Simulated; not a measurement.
# Lattice dynamics of (AlP)2(ZnSe)2 [001] superlattice, started as zinc blende

Task: relax (AlP)2(ZnSe)2 [001] superlattice, started as zinc blende, then find its harmonic phonons.

Method: DFT PBEsol, scalar-relativistic, plane waves, PAW.

The structure was built from a prototype and need not be the compound's stable phase.

**1. Set-up**

It takes space group Pmm2 (No. 25, orthorhombic). Conventional cell: a = 3.935 Å, b = 3.935 Å, c = 11.130 Å, α = 90.00°, β = 90.00°, γ = 90.00°. Nearest to Al lie 2 Se at 2.41 Å and 2 P at 2.41 Å. Al has 4 P at 2.41 Å nearest. P has 4 Al at 2.41 Å nearest. Nearest to P lie 2 Al at 2.41 Å and 2 Zn at 2.41 Å. Nearest to Se lie 4 Zn at 2.41 Å. Nearest to Se lie 2 Al at 2.41 Å and 2 Zn at 2.41 Å. Farther neighbours and most contacts between anions are not listed.

**2. Coarse relaxation**

The start is far from rest, so a relaxation with loose tolerances brings it close first.

Contents of input.yaml:

```yaml
crystal:
  lattice:
    - [2.7825, 2.7825, 0.0]
    - [-2.7825, 2.7825, 0.0]
    - [0.0, 0.0, 11.13]
  atoms:
    - { symbol: Al, position: [0.0, 0.0, 0.0] }
    - { symbol: Al, position: [0.5, 0.5, 0.25] }
    - { symbol: P, position: [0.5, 0.0, 0.125] }
    - { symbol: P, position: [0.0, 0.5, 0.375] }
    - { symbol: Se, position: [0.5, 0.0, 0.625] }
    - { symbol: Se, position: [0.0, 0.5, 0.875] }
    - { symbol: Zn, position: [0.0, 0.0, 0.5] }
    - { symbol: Zn, position: [0.5, 0.5, 0.75] }
kpoints:
  mp_grid: { grid: [6, 6, 2] }
hamiltonian:
  xc: pbesol
scf:
  occupations: { method: gaussian, width: 0.1 }
output:
  forces: true
  stress: true
  eigenvalues: true
relax:
  adjacent_minimum: "off"
  f_tol: 0.05
  max_steps: 80
  cell: { stress_tol: 0.5 }
```

Command:

```
> dft run input.yaml --threads 8 --pin off --max-ram 14336MiB --backend cpu --events-out ev --progress --plain --runs-dir out
```

Numbers of over 12 decimals in the logs are rounded to 6 here.

Log:

```text
The last accepted step is kept in <dir> (removed where the run ends without a failure and the disk answers)
Engine: dft, x86_64-unknown-linux-gnu
Pseudopotentials: kind: paw
Pseudopotential: Al, paw, valence charge 3, recommended cutoff 420 eV (normal), Al.paw
Pseudopotential: P, paw, valence charge 5, recommended cutoff 420 eV (normal), P.paw
[...]
- [-2.789417, 2.789417, 0]
    - [0, 0, 11.097939]
  atoms:
    - { symbol: Al, position: [0, 0, 0.015035] }
    - { symbol: Al, position: [0.500000, 0.500000, 0.256429] }
    - { symbol: P, position: [0.5, 0, 0.130188] }
    - { symbol: P, position: [0, 0.5, 0.372673] }
    - { symbol: Se, position: [0.5, 0, 0.621899] }
    - { symbol: Se, position: [0, 0.5, 0.880734] }
    - { symbol: Zn, position: [0, 0, 0.481576] }
    - { symbol: Zn, position: [0.500000, 0.500000, 0.741466] }
[key lines of the parts left out:]
SCF converged after 5 iterations
Free energy (F): -19944.023732 eV
Fermi energy:    7.069745 eV
P = ⅓ Tr σ = 0.0474 GPa (0.474 kbar)
```

Elapsed: 12 s, on 8 threads of Intel Xeon 6975P-C (Granite Rapids), shared host; peak memory 0.78 GiB.

The steps of the relaxation:

```
step  energy less that of the first step (eV)  largest force component (eV/Å)  pressure (GPa)  volume (Å³)
   1                                   0.0000                          1.6201           -0.60       172.34
   2                                  -0.2920                          0.4705           -0.11       171.23
   3                                  -0.3162                          0.1331            0.05       171.11
   4                                  -0.3192                          0.0212            0.05       171.17
  5*                                  -0.3189                          0.0211            0.05       171.17
```

Relaxation steps marked * repeat the geometry before them on a plane-wave basis chosen anew for their cell, so energy and pressure can jump there.

The run keeps the 4 symmetry operations that it works with, so distortions that break them were not tested.

```csv
"conventional cell, symmetrised",before,after,change
a (Å),3.935,3.910,-0.6 %
b (Å),3.935,3.945,+0.2 %
c (Å),11.130,11.098,-0.3 %
volume (Å³/atom),21.54,21.40,-0.7 %
```

The atoms that moved most (Å, as changes of fractional coordinates times the final cell):

```csv
atom,dx,dy,dz,length
Zn7,0.000,0.000,-0.204,0.204
Al1,0.000,0.000,0.167,0.167
Zn8,0.000,0.000,-0.095,0.095
Al2,0.000,0.000,0.071,0.071
Se6,0.000,0.000,0.064,0.064
P3,0.000,0.000,0.058,0.058
Se5,0.000,0.000,-0.034,0.034
P4,0.000,0.000,-0.026,0.026
```

Final coordinates:

```cif
data_structure
_symmetry_space_group_name_H-M 'P 1'
_symmetry_Int_Tables_number 1
_cell_length_a 3.9099
_cell_length_b 3.9448
_cell_length_c 11.0979
_cell_angle_alpha 90.000
_cell_angle_beta 90.000
_cell_angle_gamma 90.000
_cell_volume 171.17
loop_
_atom_site_label
_atom_site_type_symbol
_atom_site_fract_x
_atom_site_fract_y
_atom_site_fract_z
_atom_site_occupancy
Al1 Al 0.00000 0.00000 0.01503 1
Al2 Al 0.50000 0.50000 0.25643 1
P3 P 0.50000 0.00000 0.13019 1
P4 P 0.00000 0.50000 0.37267 1
Se5 Se 0.50000 0.00000 0.62190 1
Se6 Se 0.00000 0.50000 0.88073 1
Zn7 Zn 0.00000 0.00000 0.48158 1
Zn8 Zn 0.50000 0.50000 0.74147 1
```

This step gave:

| Property | Result |
| --- | --- |
| pressure | 0.04742 GPa |
| gap on the k-mesh | 1.220 eV |
| volume per atom | 21.40 Å³ |
| direct gap on mesh | 1.220 eV |

In this step the volume went from 21.54 to 21.40 Å³/atom.

**3. Bringing the structure to rest**

Harmonic phonons are second derivatives at a point where the forces vanish, and they are wanted at zero stress, so atoms and cell are relaxed first.

Contents of input.yaml:

```yaml
crystal:
  lattice:
    - [2.7646886255, 2.7646886255, 0.0]
    - [-2.7894171474, 2.7894171474, 0.0]
    - [0.0, 0.0, 11.0979386297]
  atoms:
    - { symbol: Al, position: [0.0, 0.0, 0.0150347056] }
    - { symbol: Al, position: [0.5, 0.5, 0.2564289665] }
    - { symbol: P, position: [0.5, 0.0, 0.1301878622] }
    - { symbol: P, position: [0.0, 0.5, 0.3726729547] }
    - { symbol: Se, position: [0.5, 0.0, 0.621899295] }
    - { symbol: Se, position: [0.0, 0.5, 0.8807340181] }
    - { symbol: Zn, position: [0.0, 0.0, 0.4815762583] }
    - { symbol: Zn, position: [0.5, 0.5, 0.7414659398] }
kpoints:
  mp_grid: { grid: [6, 6, 2] }
hamiltonian:
  xc: pbesol
scf:
  occupations: { method: gaussian, width: 0.02 }
output:
  forces: true
  stress: true
  eigenvalues: true
relax:
  adjacent_minimum: "off"
  f_tol: 0.005
  max_steps: 80
  cell: { stress_tol: 0.05 }
```

Log:

```text
[...]
Crystal: 8 atoms, lattice volume = 171.172 Å³
Basis set: ecut = 420 eV, 3377 PW (Γ), exchange–correlation on 54×54×150 points (8 copies of the dense FFT grid, shifted against one another)
Bands: 44, of which v1, the nominal top of the filled ones, is band 36 counted from 1 (35 counted from 0)
Symmetry: 4 space group operations
[...]
k-points: 32 of 72
[...]
- [2.768186, 2.768186, 0]
    - [-2.787049, 2.787049, 0]
    - [0, 0, 11.101097]
  atoms:
    - { symbol: Al, position: [0, 0, 0.015188] }
    - { symbol: Al, position: [0.5, 0.500000, 0.256550] }
    - { symbol: P, position: [0.5, 0, 0.130170] }
    - { symbol: P, position: [0, 0.5, 0.372414] }
    - { symbol: Se, position: [0.5, 0, 0.621673] }
    - { symbol: Se, position: [0, 0.5, 0.880867] }
    - { symbol: Zn, position: [0, 0, 0.481371] }
    - { symbol: Zn, position: [0.5, 0.500000, 0.741767] }
[key lines of the parts left out:]
SCF converged after 6 iterations
Free energy (F): -19944.023957 eV
Fermi energy:    7.063822 eV
P = ⅓ Tr σ = 0.0010 GPa (0.010 kbar)
```

It took 9.5 s on 8 threads; peak memory 0.79 GiB; 64 s of CPU time.

Step by step:

```csv
step,energy less that of the first step (eV),largest force component (eV/Å),pressure (GPa),volume (Å³)
1,0.0000,0.0211,0.05,171.17
2,-0.0002,0.0064,0.01,171.28
3,-0.0002,0.0024,0.00,171.29
4*,-0.0002,0.0024,0.00,171.29
```

Relaxation steps marked * repeat the geometry before them on a plane-wave basis chosen anew for their cell, so energy and pressure can jump there.

Forces are held to the 4 operations that the run works with; a distortion that breaks them can't arise in this run.

```csv
"conventional cell, symmetrised",before,after,change
a (Å),3.910,3.915,+0.1 %
b (Å),3.945,3.941,-0.1 %
c (Å),11.098,11.101,+0.0 %
volume (Å³/atom),21.40,21.41,+0.1 %
```

This step gave:

```
pressure           : 0.001045 GPa
gap on the k-mesh  : 1.214 eV
volume per atom    : 21.41 Å³
direct gap on mesh : 1.214 eV
```

In this step the volume went from 21.40 to 21.41 Å³/atom.

**4. Relaxing to small forces for the phonons**

Phonons need a cell at rest on their own settings, so the relaxation is repeated with tight tolerances on forces and stress, using the mesh and the filling of the phonon run that follows.

Contents of input.yaml:

```yaml
crystal:
  lattice:
    - [2.7681861706, 2.7681861706, 0.0]
    - [-2.7870490607, 2.7870490607, 0.0]
    - [0.0, 0.0, 11.1010971987]
  atoms:
    - { symbol: Al, position: [0.0, 0.0, 0.0151877246] }
    - { symbol: Al, position: [0.5, 0.5, 0.2565500701] }
    - { symbol: P, position: [0.5, 0.0, 0.130169643] }
    - { symbol: P, position: [0.0, 0.5, 0.3724141173] }
    - { symbol: Se, position: [0.5, 0.0, 0.6216734829] }
    - { symbol: Se, position: [0.0, 0.5, 0.8808667098] }
    - { symbol: Zn, position: [0.0, 0.0, 0.4813707529] }
    - { symbol: Zn, position: [0.5, 0.5, 0.7417674997] }
kpoints:
  mp_grid: { grid: [8, 8, 2] }
hamiltonian:
  xc: pbesol
scf:
  occupations: { method: fixed }
output:
  forces: true
  stress: true
  eigenvalues: true
relax:
  adjacent_minimum: "off"
  f_tol: 0.001
  max_steps: 60
  cell: { stress_tol: 0.01 }
```

Log:

```text
[...]
Crystal: 8 atoms, lattice volume = 171.291 Å³
Basis set: ecut = 420 eV, 3393 PW (Γ), exchange–correlation on 54×54×150 points (8 copies of the dense FFT grid, shifted against one another)
Bands: 44, of which v1, the nominal top of the filled ones, is band 36 counted from 1 (35 counted from 0)
Symmetry: 4 space group operations
[...]
k-points: 50 of 128
[...]
atoms:
    - { symbol: Al, position: [0, 0, 0.015142] }
    - { symbol: Al, position: [0.5, 0.500000, 0.256545] }
    - { symbol: P, position: [0.500000, 0, 0.130160] }
    - { symbol: P, position: [0, 0.500000, 0.372466] }
    - { symbol: Se, position: [0.500000, 1.5229263569130412e-19, 0.621677] }
    - { symbol: Se, position: [-2.1360694236854013e-19, 0.500000, 0.880832] }
    - { symbol: Zn, position: [0, 0, 0.481409] }
    - { symbol: Zn, position: [0.5, 0.500000, 0.741770] }
[key lines of the parts left out:]
SCF converged after 7 iterations
Free energy (F): -19944.033071 eV
Fermi energy:    6.458446 eV
P = ⅓ Tr σ = -0.0001 GPa (-0.001 kbar)
```

The job ended after 14 s (8 threads; peak memory 0.83 GiB; 1.7 min of CPU time).

Little changed from the start: no atom moved by 0.005 Å and no cell edge by 0.1 %.

This step gave:

- pressure: -7.44e-5 GPa
- gap on the k-mesh: 1.215 eV
- direct gap on mesh: 1.215 eV

The largest force component left is 0.43 meV/Å and the pressure is 0.000 GPa, within the tolerances set. The cell now holds 21.41 Å³/atom.

(Part 1 of 3 ends here.)

[Logs are printed without paths, hosts, clocks, repeated set-up lines and the standing remarks that a program may print on its own settings, such as how far it seeks lower states.]

[Hosts, paths, dates, database ids (printed as entryN), source tags and the programs' standing remarks are cut or masked in the printed files.]
